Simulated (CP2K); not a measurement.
1,1-difluoroethane has these distinct C atoms: C1 (bonded to C and 3 H) and C2 (bonded to C, 2 F and H).

```xyz
8

C    -0.7804   -0.1499    0.0101
C     0.6992    0.1216    0.0728
F     1.4065   -0.7994   -0.6971
F     0.9781    1.3773   -0.4585
H    -1.1226   -0.0972   -1.0308
H    -0.9982   -1.1457    0.4152
H    -1.3158    0.6011    0.6043
H     1.1331    0.0922    1.0841
```

Their partial C K spectra (CP2K XAS_TDP, all-electron GAPW, PBEh(45%), aug-cc-pVDZ, TDA, GW2X-corrected core level, no relativity) are given in random order, each times the number of alike atoms.

Gaussian full width 0.5 eV, oscillator strength per eV, alike atoms added, rows of zeros left out:

| E (eV) | curve 1 | curve 2 |
| --- | --- | --- |
| 290.25 | 0.001 | 0.000 |
| 290.50 | 0.007 | 0.000 |
| 290.75 | 0.015 | 0.000 |
| 291.00 | 0.011 | 0.000 |
| 291.25 | 0.036 | 0.000 |
| 291.50 | 0.077 | 0.000 |
| 291.75 | 0.046 | 0.000 |
| 292.00 | 0.018 | 0.000 |
| 292.25 | 0.011 | 0.000 |
| 292.50 | 0.005 | 0.000 |
| 292.75 | 0.009 | 0.000 |
| 293.00 | 0.009 | 0.000 |
| 293.25 | 0.003 | 0.000 |
| 293.50 | 0.007 | 0.000 |
| 293.75 | 0.027 | 0.001 |
| 294.00 | 0.042 | 0.023 |
| 294.25 | 0.044 | 0.109 |
| 294.50 | 0.034 | 0.145 |
| 294.75 | 0.025 | 0.113 |
| 295.00 | 0.029 | 0.079 |
| 295.25 | 0.040 | 0.020 |
| 295.50 | 0.022 | 0.013 |
| 295.75 | 0.004 | 0.040 |
| 296.00 | 0.001 | 0.034 |
| 296.25 | 0.001 | 0.009 |
| 296.50 | 0.000 | 0.004 |
| 296.75 | 0.001 | 0.002 |
| 297.00 | 0.002 | 0.002 |
| 297.25 | 0.002 | 0.006 |
| 297.50 | 0.000 | 0.026 |
| 297.75 | 0.001 | 0.043 |
| 298.00 | 0.011 | 0.029 |
| 298.25 | 0.023 | 0.015 |
| 298.50 | 0.014 | 0.026 |
| 298.75 | 0.004 | 0.024 |
| 299.00 | 0.009 | 0.009 |
| 299.25 | 0.025 | 0.007 |
| 299.50 | 0.050 | 0.019 |
| 299.75 | 0.053 | 0.036 |
| 300.00 | 0.019 | 0.021 |
| 300.25 | 0.005 | 0.010 |
| 300.50 | 0.005 | 0.009 |
| 300.75 | 0.002 | 0.007 |
| 301.00 | 0.002 | 0.012 |

**Question.** Which curve belongs to which atom?

Curve 1: C1 (bonded to C and 3 H), leading line at 291.51 eV (f = 0.016 an atom), ionisation energy 293.03 eV, term value 1.52 eV. Curve 2: C2 (bonded to C, 2 F and H), leading line at 294.40 eV (f = 0.075 an atom), ionisation energy 297.60 eV, term value 3.20 eV. The leading line of an atom is its first one with 35 % of the strongest within 2.5 eV of its lowest line over the strength cut. A line lies at the core ionisation energy, which rises as an atom loses charge to its neighbours or to a π system, less the term value, which is large for a low π* or σ* orbital with weight on that atom.

Cost of the run (CP2K, core-level spectrum, PBEh(45%), all-electron, C2H4F2, 8 atoms, basis aug-cc-pVDZ): 13 s of wall time on 2 threads of Arm Neoverse V2, shared host.

[Banner, clock and machine lines of the logs are left out without a mark of their own.]

[Logs are printed without paths, hosts, clocks, repeated set-up lines and the standing remarks that a program may print on its own settings, such as how far it seeks lower states.]

[Hosts, paths, dates, database ids (printed as entryN), source tags and the programs' standing remarks are cut or masked in the printed files.]
